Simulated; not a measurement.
# How settings change the result for (5,5) carbon nanotube bundle (80 atoms)

Aim: see how far forces, energy and pressure of (5,5) carbon nanotube bundle (80 atoms) move when the settings change, and what each change costs. A setting counts as converged where the r.m.s. difference of forces stays under 1 % of the r.m.s. force.

Main program and level: unnamed code; Kohn-Sham DFT, PBE+D3(BJ), PAW (set soft_2), plane waves.

This is a report of a sequence of runs, with most program output left out.

In doubt: Bader basins on short bonds can need a finer grid (step 2), which bears on Bader charges.

**1. Starting point**

The cell holds 80 atoms: 80 C. Its edges and angles: a = 10.081 Å, b = 10.081 Å, c = 9.721 Å, α = 90.0°, β = 90.0°, γ = 120.0°. It derives from C (graphene). Graphene sheet (a = 2.46 Å) rolled into a (5,5) tube of diameter 6.78 Å, 4 periods, hexagonal bundle with 3.3 Å between walls; minimised with a classical potential (one cell length free).

**2. Plane-wave single point**

This run is the reference for what follows, at a cutoff of 420 eV.

Input file input.yaml:

```yaml
crystal:
  lattice:
    - [10.08135, 0.0, 0.0]
    - [-5.04067, 8.7307, 0.0]
    - [0.0, 0.0, 9.72051]
  atoms:
    - { symbol: C, position: [0.37024, 0.08051, 0.13115] }
    - { symbol: C, position: [0.38666, 0.15742, 0.00615] }
    - { symbol: C, position: [0.36773, 0.28642, 0.00615] }
    - { symbol: C, position: [0.33426, 0.33344, 0.13115] }
    - { symbol: C, position: [0.22693, 0.3837, 0.13115] }
    - { symbol: C, position: [0.15677, 0.3837, 0.25615] }
    - { symbol: C, position: [0.99918, 0.33344, 0.00615] }
    - { symbol: C, position: [0.91869, 0.28642, 0.13115] }
[... 68 atom lines left out ...]
    - { symbol: C, position: [0.00082, 0.66656, 0.88115] }
    - { symbol: C, position: [0.08131, 0.71358, 0.00615] }
    - { symbol: C, position: [0.22924, 0.84258, 0.00615] }
    - { symbol: C, position: [0.28973, 0.91949, 0.88115] }
kpoints:
  mp_grid: { grid: [2, 2, 2] }
hamiltonian:
  xc: pbe
  dispersion: d3bj
scf:
  occupations: { method: fermi_dirac, width: 0.05 }
output:
  forces: true
  stress: true
  populations: true
  dos:
    method: { smearing: { sigma: 0.15 } }
    de: 0.1
    projected: { site_lists: { C: [C] } }
  eigenvalues: true
  bader: true
  write_density: true
  write_potential: true
  volumetric_format: npy
```

Launch:

```console
$ dft run input.yaml --threads 4 --pin off --max-ram 8192MiB --backend cpu --events-out ev --progress --plain --runs-dir out
```

The job ended after 4.9 min (4 threads of Arm Neoverse V2, shared host; peak memory 4.2 GiB).

The program notes that the exchange-correlation potential is rough where the density is thin.

Read from the output:

```
free energy                : -20070.2700 eV
free energy per atom       : -250.8784 eV/atom
SCF cycles                 : 8
pressure                   : 11.03 GPa
r.m.s. force component     : 0.2098 eV/Å
longest force              : 0.3976 eV/Å
Fermi energy               : 5.221 eV
spilling of the projection : 0.009947
```

The r.m.s. force component of 0.21 eV/Å and the pressure of 11 GPa set the scale for the differences below.

**3. Cutoff 250 eV**

The basis is cut, and this run measures the price in accuracy. It goes from 420 to 250 eV.

Edit input.yaml of step 2 so:

```diff
@@ -23,5 +23,3 @@
   eigenvalues: true
-  bader: true
-  write_density: true
-  write_potential: true
-  volumetric_format: npy
+basis:
+  ecutwfc: "250 eV"
```

Wall time 19 s (4 threads); peak memory 2.3 GiB.

The program notes that the cutoff lies under the one recommended for these potentials.

Forces differ from the reference by 152 meV/Å r.m.s., 72 % of their size, far over a tolerance of 1 %; the energy by +541 meV/atom and the pressure by +8.6 GPa. The setting is coarser than the default on purpose.

**4. Own harder PAW set (820 eV)**

Another set of potentials is tried, to see how much of the result hangs on them. Both sets freeze the same number of core electrons. Besides, the cutoff goes from 420 to 820 eV.

This step: Kohn-Sham DFT, PBE+D3(BJ), PAW (dft set), plane waves.

input.yaml, the sections that differ from step 3:

```yaml
hamiltonian:
  xc: pbe
  dispersion: d3bj
  pseudopotentials: { kind: paw, source: dft }
output:
  forces: true
  stress: true
  populations: true
  dos:
    method: { smearing: { sigma: 0.1 } }
    de: 0.1
    projected: { site_lists: { C: [C] } }
  eigenvalues: true
# crystal, kpoints, scf: as in step 3
# basis: removed
```

The job ended after 96 s (4 threads; peak memory 5.8 GiB).

The program notes that it cut back its work space to fit the memory limit.

Keys that differ from the reference: hamiltonian.pseudopotentials.kind = "paw" and hamiltonian.pseudopotentials.source = "dft".

Forces differ from the reference by 0.67 meV/Å r.m.s., 0.32 % of their size; the pressure by -0.036 GPa.

**5. Γ point alone**

Dropping to Γ tests how far the cell itself samples the zone.

This step: Kohn-Sham DFT, PBE+D3(BJ), PAW (set soft_2), plane waves.

Edit input.yaml of step 4 so:

```diff
@@ -8,3 +8,3 @@
 kpoints:
-  mp_grid: { grid: [2, 2, 2] }
+  mp_grid: { grid: [1, 1, 1] }
 hamiltonian:
@@ -12,3 +12,2 @@
   dispersion: d3bj
-  pseudopotentials: { kind: paw, source: dft }
 scf:
```

Wall time 6 s (4 threads); peak memory 0.9 GiB.

Forces differ from the reference by 275 meV/Å r.m.s., 131 % of their size, far over a tolerance of 1 %; the energy by -3.1 meV/atom and the pressure by -0.10 GPa. The setting is coarser than the default on purpose.

**6. Dispersion D3(BJ)+ATM**

The three-body term is added to the pairwise D3(BJ) of the reference. Such a term doesn't depend on the density, so the levels stay.

This step: Kohn-Sham DFT, PBE+D3(BJ) with three-body term, PAW (set soft_2), plane waves.

input.yaml, the sections that differ from step 5:

```yaml
kpoints:
  mp_grid: { grid: [2, 2, 2] }
hamiltonian:
  xc: pbe
  dispersion: d3bjatm
output:
  forces: true
  stress: true
  populations: true
  dos:
    method: { smearing: { sigma: 0.08 } }
    de: 0.1
    projected: { site_lists: { C: [C] } }
  eigenvalues: true
# crystal, scf: as in step 5
```

Wall time 38 s (4 threads); peak memory 4.2 GiB.

Forces differ from the reference by 2.0 meV/Å r.m.s., 0.96 % of their size; the pressure by +0.060 GPa.

**7. Cutoff 500 eV**

A higher cutoff tests whether the basis of the reference is converged. It goes from 420 to 500 eV.

This step: Kohn-Sham DFT, PBE+D3(BJ), PAW (set soft_2), plane waves.

input.yaml, the sections that differ from step 6:

```yaml
hamiltonian:
  xc: pbe
  dispersion: d3bj
output:
  forces: true
  stress: true
  populations: intrinsic
  dos:
    method: { smearing: { sigma: 0.1 } }
    de: 0.1
    projected: { site_lists: { C: [C] } }
  eigenvalues: true
basis:
  ecutwfc: "500 eV"
# crystal, kpoints, scf: as in step 6
```

Run time: 49 s. Hardware: 4 threads; peak memory 5.3 GiB; 3.2 min of CPU time.

Forces differ from the reference by 0.16 meV/Å r.m.s., 0.078 % of their size, well within a tolerance of 1 %; the energy by -2.7 meV/atom.

**8. The ladder side by side**

Differences are against the plane-wave reference (Kohn-Sham DFT, PBE+D3(BJ), PAW (set soft_2), plane waves), whose r.m.s. force component is 0.210 eV/Å. Energies are set beside the reference only for runs with its functional, potentials and electron count. The program adds a Pulay correction for the finite basis to its stress, so pressure follows the cutoff otherwise than in a code without one. Times are for 4 threads of Arm Neoverse V2, shared host. The reference's time includes Bader charges and grids, which some other runs skip.

```
                        run  Δ force, r.m.s. (meV/Å)  share of r.m.s. force (%)  Δ energy (meV/atom)  Δ pressure (GPa)  cycles     time  host memory (GiB)
                  reference                        -                          -                    -                 -       8  4.9 min                4.2
              cutoff 250 eV                      152                       72.3                  541              8.64       9     19 s                2.3
own harder PAW set (820 eV)                    0.673                      0.321                    -           -0.0362      10     96 s                5.8
              Γ point alone                      275                        131                -3.07            -0.103       8      6 s               0.90
      dispersion D3(BJ)+ATM                     2.01                      0.957                    -            0.0605       8     38 s                4.2
              cutoff 500 eV                    0.163                     0.0779                -2.67            0.0094       9     49 s                5.3
```

**9. What the reference run shows**

The comparisons rest on this run, so its electronic structure is set out here.

Length of the force by element:

```
element  coordination  atoms  mean length of the force (eV/Å)  spread  least   most
      C           all     80                            0.362  0.0275  0.319  0.398
```

The mean of these charges, 0.040 e, is only the charge that the projection spills.

Löwdin charges by element (they lack the spilled electrons, 0.040 e an atom on average):

```
element  coordination  atoms  mean charge (e)  spread  least    most
      C           all     80           0.0398  8.0e-4  0.039  0.0408
```

Bader charges by element:

```
element  coordination  atoms  mean Bader charge (e)  spread    least    most
      C           all     80                      0  6.0e-4  -8.0e-4  9.0e-4
```

Density of states as counts of states in windows of 1 eV (from the Fermi level), total and the larger projections:

```
from (eV)  to (eV)  total   C p  C s
      -10       -9   22.1  18.1  3.8
       -9       -8   14.5  12.2  2.0
       -8       -7   33.3  30.7  2.1
       -7       -6   32.1  30.8  1.1
       -6       -5   22.3  21.5  0.7
       -5       -4   25.7  25.0  0.6
       -4       -3   18.3  18.1  0.1
       -3       -2   16.8  16.6  0.1
       -2       -1    8.2   8.2  0.0
       -1        0    3.4   3.4  0.0
        0        1    3.9   3.8  0.0
        1        2   14.1  13.3  0.3
        2        3   16.8  15.5  0.4
        3        4   10.8   7.6  0.3
        4        5   15.4  10.1  0.8
```

Between -21 and -10 eV lie 123 more states.

The levels nearest the highest filled one (over half full), pooled over k-points and spins:

```
level less the highest filled one (eV)  occupation
                                -0.184           2
                                -0.184           2
                                -0.152           2
                                -0.152           2
                                     0           2
                                     0           2
                                  1.19           0
                                  1.19           0
                                  1.33           0
                                  1.33           0
                                  1.37           0
                                  1.37           0
```

Electrostatic potential energy in the cb plane at fractional x = 0.368, with atoms of C within 0.2 Å of it. With pseudopotentials it is smooth inside the atoms' cores, unlike the true potential.

Ten even steps from '_' (-62 eV) to '@' (9 eV), each cell a mean:
```
@@@@%%##%%@@@@@@@@%%##%%@@@@@@@@%%##%%@@@@@@%%####%%@@
@@@@%%%%%%@@@@@@@@%%%%%%@@@@@@@@%%%%%%@@@@@@@@%%%%@@@@
@@@@@@@@@@@@@@@@@@@@@@@@@@@@@@@@@@@@@@@@@@@@@@@@@@@@@@
@@@@@@@@@@@@@@@@@@@@@@@@@@@@@@@@@@@@@@@@@@@@@@@@@@@@@@
@@@@@@@@@@@@@@@@@@@@@@@@@@@@@@@@@@@@@@@@@@@@@@@@@@@@@@
@@@@@@@@@@@@@@@@@@@@@@@@@@@@@@@@@@@@@@@@@@@@@@@@@@@@@@
@@@@@@@@@@@@@@@@@@@@@@@@@@@@@@@@@@@@@@@@@@@@@@@@@@@@@@
@@@@@@@@@@@@@@@@@@@@@@@@@@@@@@@@@@@@@@@@@@@@@@@@@@@@@@
@@@@@@@@@@@@@@@@@@@@@@@@@@@@@@@@@@@@@@@@@@@@@@@@@@@@@@
@@@@@@@@@@@@@@@@@@@@@@@@@@@@@@@@@@@@@@@@@@@@@@@@@@@@@@
@@@@@@@@@@@@@@@@@@@@@@@@@@@@@@@@@@@@@@@@@@@@@@@@@@@@@@
@@@@@@@@@@@@@@@@@@@@@@@@@@@@@@@@@@@@@@@@@@@@@@@@@@@@@@
@@@@@@@@@@@@@@@@@@@@@@@@@@@@@@@@@@@@@@@@@@@@@@@@@@@@@@
@@@@@@%%%%@@@@@@@@@@%%%%@@@@@@@@%%%%@@@@@@@@@@%%%%@@@@
@@%%##====%%@@@@%%**--++%%@@@@%%++--**%%@@@@##====##%%
++**++..::****++**==__--********::__==**++****....++**
__::**++**++____--**++**==____++**++**--__..**++++**::
__--##%%%%**....==%%%%%%++....**%%%%%%==__::##%%%%##--
++##%%@@@@%%**++##@@@@@@##++++%%@@@@%%##++**%%@@@@%%**
..==%%%%%%##::::++%%%%%%**::::**%%%%%%++..--##%%%%##--
__--**++++**..__==**++**==__..++**++**--__..**++++**::
++**==__..++++++**::__::**++++**..__--**++**++____==**
%%%%++..::**%%%%%%--__--##%%%%##::..==%%%%%%**....++%%
@@@@%%**##%%@@@@@@##**##%%@@@@%%##**%%@@@@@@%%####%%@@
```
Columns run along c (9.7 Å; values clipped at the 3rd and 97th percentile), rows up along b (10.1 Å). Atoms in or near the plane, at fractional coordinates: C at (0.13, 0.08), C at (0.01, 0.16), C at (0.01, 0.29), C at (0.38, 0.08), C at (0.26, 0.16), C at (0.26, 0.29), C at (0.63, 0.08), C at (0.51, 0.16), C at (0.51, 0.29), C at (0.88, 0.08), C at (0.76, 0.16), C at (0.76, 0.29).

Valence density in the cb plane at fractional x = 0.368, with atoms of C within 0.2 Å of it. It is the smooth field of the valence electrons, not physical close to the nuclei.

Ten even steps from '0' (0.0 e/Å³) to '9' (2.0 e/Å³), each cell a mean:
```
012442001343100134310024421
011221001222100122210012211
000110000111000011100001100
000000000000000000000000000
000000000000000000000000000
000000000000000000000000000
000000000000000000000000000
000000000000000000000000000
000000000000000000000000000
000000000000000000000000000
000000000000000000000000000
000000000000000000000000000
000100000010000001000000000
001221001222100122100012210
124553212465312356421235542
568887667888766788875688886
998668999767999976799986689
974225896323699522379842248
962113895111488411259731126
973224896322588522369842247
997668999767999866799986689
679998668999866899976799997
236985223797422489632258963
014762101475200257410136631
```
Columns run along c (9.7 Å), rows up along b (10.1 Å). Atoms in or near the plane, at fractional coordinates: C at (0.13, 0.08), C at (0.01, 0.16), C at (0.01, 0.29), C at (0.38, 0.08), C at (0.26, 0.16), C at (0.26, 0.29), C at (0.63, 0.08), C at (0.51, 0.16), C at (0.51, 0.29), C at (0.88, 0.08), C at (0.76, 0.16), C at (0.76, 0.29).

Löwdin charges run from +0.04 to +0.04 e, about a mean that is the spilled charge alone. Mean Bader charges: C +0.00 e.

**10. Distances and neighbours**

Bonds and neighbours are counted at the geometry of the runs.

Density 1.86 g/cm³, 10.69 Å³ an atom.

Pair distribution function in bins of 0.2 Å:

```
r (Å)  total
 1.40   6.30
 1.60   0.00
 1.80   0.00
 2.00   0.00
 2.20   0.00
 2.40   4.34
 2.60   0.00
 2.80   1.63
 3.00   0.00
 3.20   0.00
 3.40   0.14
 3.60   1.56
 3.80   0.97
 4.00   0.95
 4.20   1.24
 4.40   0.78
 4.60   1.17
 4.80   0.72
 5.00   1.93
 5.20   0.31
 5.40   0.35
 5.60   1.73
 5.80   0.62
 6.00   0.84
 6.20   1.32
 6.40   1.46
 6.60   1.15
 6.80   1.13
```

Bonds by pair of elements; cutoffs follow the first minimum of g(r), held within bounds set by covalent radii, and pairs that aren't listed don't count as bonded:

```
pair A-B  cutoff (Å)  bonds  mean length (Å)  spread (Å)  shortest (Å)  B about A  A about B
     C-C        1.82    120             1.41           0          1.41          3          3
```

How many atoms have how many bonded neighbours:

```
element  mean   3
      C     3  80
```

Bond angles (no mean is given where the spread exceeds 20°):

```
angle  count  mean (°)  spread (°)
C-C-C    240       119         0.5
```

Rings of the network by King's shortest-path rule, up to 12 atoms, one path for each pair of neighbours; H, halogens, alkali and alkaline-earth atoms are left out, and the last column divides by all other atoms, bonded or not:

```
ring size (atoms)  rings  per network atom
                6     40               0.5
```

By these cutoffs all C atoms have 3 bonded neighbours. The C-C-C angle averages 119° with a spread of 0.5°. All rings counted have 6 atoms.

Local excerpt of 10 atoms (numbers count through the whole input) about C4, which bears the longest force; x, y, z are measured from there.

```
atom      x      y      z  distance (Å)  bonds  Löwdin charge (e)     Fx    Fy  Fz (eV/Å)
  C4   0.00   0.00   0.00          0.00      3               0.04   0.12  0.38       0.00
  C3   0.57  -0.41  -1.22          1.41      3               0.04   0.31  0.21       0.00
 C23   0.57  -0.41   1.22          1.41      3               0.04   0.31  0.21       0.00
  C5  -1.34   0.44   0.00          1.41      3               0.04   0.10  0.33       0.00
  C6  -2.04   0.44   1.22          2.42      3               0.04  -0.10  0.33       0.00
 C66  -2.04   0.44  -1.22          2.42      3               0.04  -0.10  0.33       0.00
  C2   1.42  -1.54  -1.22          2.42      3               0.04   0.27  0.17       0.00
 C22   1.42  -1.54   1.22          2.42      3               0.04   0.27  0.17       0.00
 C24   0.00   0.00   2.43          2.43      3               0.04   0.12  0.38       0.00
 C64   0.00   0.00  -2.43          2.43      3               0.04   0.12  0.38       0.00
```

The column of bonds counts only the pairs C-C within 1.82 Å; other neighbours, such as metal atoms beside each other in a compound, aren't counted, and periodic images can show an atom twice.

**11. What came out**

| Quantity | Value |
| --- | --- |
| free energy per atom | -250.8784 eV/atom |
| density | 1.865 g/cm³ |
| pressure | 11.03 GPa |
| r.m.s. force component | 0.2098 eV/Å |
| wall time of the 6 DFT runs | 8.4 min |

What this shows: Tightening the reference moves its forces by 0.078 % with a cutoff of 500 eV, within the tolerance. No finished run tests a denser k-mesh on its own, so convergence there is open. Of the other numerical variants, cutoff 250 eV (72 %) and Γ point alone (131 %) lie over 1 %. Among the changes of functional, dispersion, potentials or spin set against this reference, dispersion D3(BJ)+ATM moves the forces most, by 2.0 meV/Å r.m.s. (0.96 %).

No gap is quoted: a carbon tube of such indices can be metallic, and the k-points needn't hold the crossing of its bands. With the cutoffs above, all C atoms have 3 bonded neighbours.

Caveats: The geometry was minimised with a classical potential and isn't relaxed at this level: its force components are 0.21 eV/Å r.m.s. The stress is far from hydrostatic: its diagonal is 8.3, 8.5, 16.3 GPa, compression counted positive. The pressure of 11 GPa means that a free cell would grow at this level.

[Logs are printed without paths, hosts, clocks, repeated set-up lines and the standing remarks that a program may print on its own settings, such as how far it seeks lower states.]

[Hosts, paths, dates, database ids (printed as entryN), source tags and the programs' standing remarks are cut or masked in the printed files.]
